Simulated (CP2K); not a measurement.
# Near-edge X-ray absorption of hydrazine by TDDFT, part 2 of 2

Wanted: line positions and strengths at the N K edge of hydrazine.

CP2K 2026.2; core excitations of hydrazine by linear-response TDDFT with core-valence separation.

So far. Step 6 (Another functional, N K edge): Against PBEh(45%) in aug-cc-pVTZ, the leading line moves by -7.61 eV, to 390.04 eV; the strength of N1's goes from 0.0113 to 0.0056. The next line of N1 over the strength cut lies 0.75 eV higher, against 0.84.

## Step 7: GW2X on another functional, N K edge

Level of this step: core excitations by linear-response TDDFT with core-valence separation, all-electron GAPW, PBE0, GW2X correction of the core level (CP2K).

Changed: functional from PBEh(45%) to PBE0 and GW2X switched on. The orbitals of the earlier run with this functional and basis are copied in, so most of the SCF is skipped.

run.inp reads:

```
&GLOBAL
  PROJECT mol
  RUN_TYPE ENERGY
  PRINT_LEVEL LOW
  PREFERRED_DIAG_LIBRARY SCALAPACK
&END GLOBAL
&FORCE_EVAL
  &DFT
    BASIS_SET_FILE_NAME EMSL_BASIS_SETS
    POTENTIAL_FILE_NAME POTENTIAL
    AUTO_BASIS RI_XAS MEDIUM
    CHARGE 0
    &MGRID
      CUTOFF 300
      REL_CUTOFF 50
      NGRIDS 5
    &END MGRID
    &QS
      METHOD GAPW
    &END QS
    &POISSON
      PERIODIC NONE
      PSOLVER WAVELET
    &END POISSON
    &SCF
      SCF_GUESS RESTART
      EPS_SCF 1.0E-07
      MAX_SCF 60
    &END SCF
    &XC
      &XC_FUNCTIONAL
        &HYB_GGA_XC_PBEH
        &END HYB_GGA_XC_PBEH
      &END XC_FUNCTIONAL
      &HF
        FRACTION 0.25
        &MEMORY
          MAX_MEMORY 3000
        &END MEMORY
      &END HF
    &END XC
    &XAS_TDP
      &DONOR_STATES
        DEFINE_EXCITED BY_INDEX
        ATOM_LIST 1
        STATE_TYPES 1s
        N_SEARCH 2
        LOCALIZE
      &END DONOR_STATES
      TAMM_DANCOFF T
      N_EXCITED 30
      GRID N 150 200
      &KERNEL
        RI_REGION 3
        &XC_FUNCTIONAL
          &HYB_GGA_XC_PBEH
          &END HYB_GGA_XC_PBEH
        &END XC_FUNCTIONAL
        &EXACT_EXCHANGE
          FRACTION 0.25
        &END EXACT_EXCHANGE
      &END KERNEL
      &GW2X
      &END GW2X
    &END XAS_TDP
    &LOCALIZE
    &END LOCALIZE
  &END DFT
  &SUBSYS
    &CELL
      ABC 11 11 11
      PERIODIC NONE
    &END CELL
    &TOPOLOGY
      &CENTER_COORDINATES
      &END CENTER_COORDINATES
    &END TOPOLOGY
    &COORD
      N    -0.697485   -0.184372    0.230278
      N     0.696331    0.185980    0.231458
      H    -1.232344    0.655472    0.454923
      H    -1.008180   -0.506479   -0.690986
      H     1.230366   -0.651764    0.465262
      H     1.011311    0.501164   -0.690935
    &END COORD
    &KIND N
      BASIS_SET aug-cc-pVTZ
      POTENTIAL ALL
    &END KIND
    &KIND H
      BASIS_SET aug-cc-pVTZ
      POTENTIAL ALL
    &END KIND
  &END SUBSYS
&END FORCE_EVAL
```

Run with:

```bash
OMP_NUM_THREADS=2 cp2k.psmp -i run.inp -o run.out
```

Numbers of over 12 decimals in the logs are rounded to 6 here.

What it wrote:

```text
 [... SCF ...]
 Total energy:                                              -111.786444
 [...]
  # Start of calculations for donor state of type 1s for atom   1 of kind N
    The following localized MO(s) have been associated with the donor state(s)
    based on the overlap with the components of a minimal STO basis:
                                             Spin   MO index     overlap(sum)
                                                1          1          1.00024
[...]
4                        0.000010
      Final GW2X shift for this donor MO (eV):  12.808886
    Calculations done:
    First singlet XAS excitation energy (eV):                402.845474
    Ionization potentials for XPS (GW2X):                    404.533055
  !===========================================================================!
  !     End of TDDFPT driven X-rays absorption spectroscopy calculations      !
  !===========================================================================!
 ENERGY| Total FORCE_EVAL ( QS ) energy [hartree]           -111.216436
```

Run time: 17 s. Hardware: 2 threads of Arm Neoverse V1, shared host; peak memory 2 GiB; 30 s of CPU time.

The closing ENERGY line (-111.216 Ha) differs from the SCF total energy (-111.786 Ha); it is printed after the GW2X step and isn't used here.

Against PBEh(45%) in aug-cc-pVTZ, the leading line moves by +5.20 eV, to 402.85 eV. The next line of N1 over the strength cut lies 0.75 eV higher, against 0.84.

| atom | GW2X shift (eV) | core ionisation energy (eV) | leading line (eV) | term value (eV) |
| --- | --- | --- | --- | --- |
| N1 | 12.81 | 404.53 | 402.85 | 1.68 |

## Step 8: Another basis, N K edge

Changed: basis from aug-cc-pVTZ to 6-311G**.

run.inp reads:

```
&GLOBAL
  PROJECT mol
  RUN_TYPE ENERGY
  PRINT_LEVEL LOW
  PREFERRED_DIAG_LIBRARY SCALAPACK
&END GLOBAL
&FORCE_EVAL
  &DFT
    BASIS_SET_FILE_NAME EMSL_BASIS_SETS
    POTENTIAL_FILE_NAME POTENTIAL
    AUTO_BASIS RI_XAS MEDIUM
    CHARGE 0
    &MGRID
      CUTOFF 300
      REL_CUTOFF 50
      NGRIDS 5
    &END MGRID
    &QS
      METHOD GAPW
    &END QS
    &POISSON
      PERIODIC NONE
      PSOLVER WAVELET
    &END POISSON
    &SCF
      SCF_GUESS ATOMIC
      EPS_SCF 1.0E-07
      MAX_SCF 60
    &END SCF
    &XC
      &XC_FUNCTIONAL
        &HYB_GGA_XC_PBEH
          _BETA 0.45
        &END HYB_GGA_XC_PBEH
      &END XC_FUNCTIONAL
      &HF
        FRACTION 0.45
        &MEMORY
          MAX_MEMORY 3000
        &END MEMORY
      &END HF
    &END XC
    &XAS_TDP
      &DONOR_STATES
        DEFINE_EXCITED BY_INDEX
        ATOM_LIST 1
        STATE_TYPES 1s
        N_SEARCH 2
        LOCALIZE
      &END DONOR_STATES
      TAMM_DANCOFF T
      N_EXCITED 30
      GRID N 150 200
      &KERNEL
        RI_REGION 3
        &XC_FUNCTIONAL
          &HYB_GGA_XC_PBEH
            _BETA 0.45
          &END HYB_GGA_XC_PBEH
        &END XC_FUNCTIONAL
        &EXACT_EXCHANGE
          FRACTION 0.45
        &END EXACT_EXCHANGE
      &END KERNEL
    &END XAS_TDP
    &LOCALIZE
    &END LOCALIZE
  &END DFT
  &SUBSYS
    &CELL
      ABC 11 11 11
      PERIODIC NONE
    &END CELL
    &TOPOLOGY
      &CENTER_COORDINATES
      &END CENTER_COORDINATES
    &END TOPOLOGY
    &COORD
      N    -0.697485   -0.184372    0.230278
      N     0.696331    0.185980    0.231458
      H    -1.232344    0.655472    0.454923
      H    -1.008180   -0.506479   -0.690986
      H     1.230366   -0.651764    0.465262
      H     1.011311    0.501164   -0.690935
    &END COORD
    &KIND N
      BASIS_SET 6-311G**
      POTENTIAL ALL
    &END KIND
    &KIND H
      BASIS_SET 6-311G**
      POTENTIAL ALL
    &END KIND
  &END SUBSYS
&END FORCE_EVAL
```

What it wrote:

```text
 [... SCF ...]
 Total energy:                                              -111.774087
 [...]
  # Start of calculations for donor state of type 1s for atom   1 of kind N
    The following localized MO(s) have been associated with the donor state(s)
    based on the overlap with the components of a minimal STO basis:
                                             Spin   MO index     overlap(sum)
                                                1          1          0.99955
    The next best overlap for spin 1 is 0.00000 for MO with index    1
    Mulliken population analysis retricted to the associated MO(s) yields:
                                                  Spin  MO index     charge
                                                     1         1      1.000
    Calculations done:
    First singlet XAS excitation energy (eV):                397.899987
  !===========================================================================!
  !     End of TDDFPT driven X-rays absorption spectroscopy calculations      !
  !===========================================================================!
 ENERGY| Total FORCE_EVAL ( QS ) energy [hartree]           -111.774087
```

Elapsed: 15 s, on 2 threads; peak memory 0.98 GiB; 25 s of CPU time.

Against PBEh(45%) in aug-cc-pVTZ, the leading line moves by +0.25 eV, to 397.90 eV; the strength of N1's goes from 0.0113 to 0.0174.

| atom | energy (eV) | states | strength, one atom |
| --- | --- | --- | --- |
| N1 (bonded to N and 2 H), 2 alike | 397.90 | 1 | 0.0174 |
|  | 398.74 | 1 | 0.0302 |
|  | 399.02 | 1 | 0.0444 |
|  | 401.06 | 1 | 0.0202 |

## Step 9: Another basis, N K edge

Changed: basis from aug-cc-pVTZ to 6-31G*.

run.inp reads:

```
&GLOBAL
  PROJECT mol
  RUN_TYPE ENERGY
  PRINT_LEVEL LOW
  PREFERRED_DIAG_LIBRARY SCALAPACK
&END GLOBAL
&FORCE_EVAL
  &DFT
    BASIS_SET_FILE_NAME EMSL_BASIS_SETS
    POTENTIAL_FILE_NAME POTENTIAL
    AUTO_BASIS RI_XAS MEDIUM
    CHARGE 0
    &MGRID
      CUTOFF 300
      REL_CUTOFF 50
      NGRIDS 5
    &END MGRID
    &QS
      METHOD GAPW
    &END QS
    &POISSON
      PERIODIC NONE
      PSOLVER WAVELET
    &END POISSON
    &SCF
      SCF_GUESS ATOMIC
      EPS_SCF 1.0E-07
      MAX_SCF 60
    &END SCF
    &XC
      &XC_FUNCTIONAL
        &HYB_GGA_XC_PBEH
          _BETA 0.45
        &END HYB_GGA_XC_PBEH
      &END XC_FUNCTIONAL
      &HF
        FRACTION 0.45
        &MEMORY
          MAX_MEMORY 3000
        &END MEMORY
      &END HF
    &END XC
    &XAS_TDP
      &DONOR_STATES
        DEFINE_EXCITED BY_INDEX
        ATOM_LIST 1
        STATE_TYPES 1s
        N_SEARCH 2
        LOCALIZE
      &END DONOR_STATES
      TAMM_DANCOFF T
      N_EXCITED 30
      GRID N 150 200
      &KERNEL
        RI_REGION 3
        &XC_FUNCTIONAL
          &HYB_GGA_XC_PBEH
            _BETA 0.45
          &END HYB_GGA_XC_PBEH
        &END XC_FUNCTIONAL
        &EXACT_EXCHANGE
          FRACTION 0.45
        &END EXACT_EXCHANGE
      &END KERNEL
    &END XAS_TDP
    &LOCALIZE
    &END LOCALIZE
  &END DFT
  &SUBSYS
    &CELL
      ABC 11 11 11
      PERIODIC NONE
    &END CELL
    &TOPOLOGY
      &CENTER_COORDINATES
      &END CENTER_COORDINATES
    &END TOPOLOGY
    &COORD
      N    -0.697485   -0.184372    0.230278
      N     0.696331    0.185980    0.231458
      H    -1.232344    0.655472    0.454923
      H    -1.008180   -0.506479   -0.690986
      H     1.230366   -0.651764    0.465262
      H     1.011311    0.501164   -0.690935
    &END COORD
    &KIND N
      BASIS_SET 6-31G*
      POTENTIAL ALL
    &END KIND
    &KIND H
      BASIS_SET 6-31G*
      POTENTIAL ALL
    &END KIND
  &END SUBSYS
&END FORCE_EVAL
```

What it wrote:

```text
 [... SCF ...]
 Total energy:                                              -111.729966
 [...]
  # Start of calculations for donor state of type 1s for atom   1 of kind N
    The following localized MO(s) have been associated with the donor state(s)
    based on the overlap with the components of a minimal STO basis:
                                             Spin   MO index     overlap(sum)
                                                1          1          0.99866
    The next best overlap for spin 1 is 0.00000 for MO with index    1
    Mulliken population analysis retricted to the associated MO(s) yields:
                                                  Spin  MO index     charge
                                                     1         1      0.999
    Calculations done:
    First singlet XAS excitation energy (eV):                398.906023
  !===========================================================================!
  !     End of TDDFPT driven X-rays absorption spectroscopy calculations      !
  !===========================================================================!
 ENERGY| Total FORCE_EVAL ( QS ) energy [hartree]           -111.729966
```

Elapsed: 14 s, on 2 threads; peak memory 0.98 GiB.

Against PBEh(45%) in aug-cc-pVTZ, the leading line moves by +1.26 eV, to 398.91 eV; the strength of N1's goes from 0.0113 to 0.0238. The next line of N1 over the strength cut lies 0.57 eV higher, against 0.84.

| atom | energy (eV) | states | strength, one atom |
| --- | --- | --- | --- |
| N1 (bonded to N and 2 H), 2 alike | 398.91 | 1 | 0.0238 |
|  | 399.48 | 1 | 0.0359 |
|  | 399.91 | 1 | 0.0472 |
|  | 402.22 | 1 | 0.0149 |

## Step 10: Full TDDFT, N K edge

Changed: the Tamm–Dancoff approximation dropped. The orbitals of the earlier run with this functional and basis are copied in, so most of the SCF is skipped.

run.inp reads:

```
&GLOBAL
  PROJECT mol
  RUN_TYPE ENERGY
  PRINT_LEVEL LOW
  PREFERRED_DIAG_LIBRARY SCALAPACK
&END GLOBAL
&FORCE_EVAL
  &DFT
    BASIS_SET_FILE_NAME EMSL_BASIS_SETS
    POTENTIAL_FILE_NAME POTENTIAL
    AUTO_BASIS RI_XAS MEDIUM
    CHARGE 0
    &MGRID
      CUTOFF 300
      REL_CUTOFF 50
      NGRIDS 5
    &END MGRID
    &QS
      METHOD GAPW
    &END QS
    &POISSON
      PERIODIC NONE
      PSOLVER WAVELET
    &END POISSON
    &SCF
      SCF_GUESS RESTART
      EPS_SCF 1.0E-07
      MAX_SCF 60
    &END SCF
    &XC
      &XC_FUNCTIONAL
        &HYB_GGA_XC_PBEH
          _BETA 0.45
        &END HYB_GGA_XC_PBEH
      &END XC_FUNCTIONAL
      &HF
        FRACTION 0.45
        &MEMORY
          MAX_MEMORY 3000
        &END MEMORY
      &END HF
    &END XC
    &XAS_TDP
      &DONOR_STATES
        DEFINE_EXCITED BY_INDEX
        ATOM_LIST 1
        STATE_TYPES 1s
        N_SEARCH 2
        LOCALIZE
      &END DONOR_STATES
      TAMM_DANCOFF F
      N_EXCITED 30
      GRID N 150 200
      &KERNEL
        RI_REGION 3
        &XC_FUNCTIONAL
          &HYB_GGA_XC_PBEH
            _BETA 0.45
          &END HYB_GGA_XC_PBEH
        &END XC_FUNCTIONAL
        &EXACT_EXCHANGE
          FRACTION 0.45
        &END EXACT_EXCHANGE
      &END KERNEL
    &END XAS_TDP
    &LOCALIZE
    &END LOCALIZE
  &END DFT
  &SUBSYS
    &CELL
      ABC 11 11 11
      PERIODIC NONE
    &END CELL
    &TOPOLOGY
      &CENTER_COORDINATES
      &END CENTER_COORDINATES
    &END TOPOLOGY
    &COORD
      N    -0.697485   -0.184372    0.230278
      N     0.696331    0.185980    0.231458
      H    -1.232344    0.655472    0.454923
      H    -1.008180   -0.506479   -0.690986
      H     1.230366   -0.651764    0.465262
      H     1.011311    0.501164   -0.690935
    &END COORD
    &KIND N
      BASIS_SET aug-cc-pVTZ
      POTENTIAL ALL
    &END KIND
    &KIND H
      BASIS_SET aug-cc-pVTZ
      POTENTIAL ALL
    &END KIND
  &END SUBSYS
&END FORCE_EVAL
```

What it wrote:

```text
 [... SCF ...]
 Total energy:                                              -111.791949
 [...]
  # Start of calculations for donor state of type 1s for atom   1 of kind N
    The following localized MO(s) have been associated with the donor state(s)
    based on the overlap with the components of a minimal STO basis:
                                             Spin   MO index     overlap(sum)
                                                1          1          0.99979
    The next best overlap for spin 1 is 0.00000 for MO with index    1
    Mulliken population analysis retricted to the associated MO(s) yields:
                                                  Spin  MO index     charge
                                                     1         1      1.000
    Calculations done:
    First singlet XAS excitation energy (eV):                397.643818
  !===========================================================================!
  !     End of TDDFPT driven X-rays absorption spectroscopy calculations      !
  !===========================================================================!
 ENERGY| Total FORCE_EVAL ( QS ) energy [hartree]           -111.791949
```

It took 16 s on 2 threads; peak memory 1.8 GiB.

Against PBEh(45%) in aug-cc-pVTZ, the leading line moves by -0.01 eV, to 397.64 eV.

## Step 11: The N K edge level by level

| level | exact exchange (%) | N1 (eV) |
| --- | --- | --- |
| PBE0 | 25 | 390.04 |
| PBEh(45%) | 45 | 397.65 |
| PBEh(60%) | 60 | 403.16 |
| PBE0 + GW2X | 25 | 402.85 |
| PBEh(45%) + GW2X | 45 | 402.05 |

Leading lines.

## Step 12: What came out

```json
{
 "N 1s ionisation energy, PBEh(45%) + GW2X": "N1 404.79 eV",
 "N K edge, leading lines, PBEh(45%) + GW2X": "N1 402.05 eV"
}
```

What this shows: At the N K edge the leading line of N1 moves from 390.0 eV (PBE0) to 403.2 eV (PBEh(60%)); with GW2X it lies at 402.9 eV (PBE0) and 402.1 eV (PBEh(45%)). Lines are vertical, at one geometry, with no vibrational structure. GW2X ionisation energies and lines can be off by 1 to 2 eV either way, and a good line position may hide errors that cancel. These values hold no scalar relativity, about 0.2 eV for N 1s. Rydberg lines, and the discretised continuum above threshold, depend on the basis and the box.

[Banner, clock and machine lines of the logs are left out without a mark of their own.]

[Logs are printed without paths, hosts, clocks, repeated set-up lines and the standing remarks that a program may print on its own settings, such as how far it seeks lower states.]

[Hosts, paths, dates, database ids (printed as entryN), source tags and the programs' standing remarks are cut or masked in the printed files.]
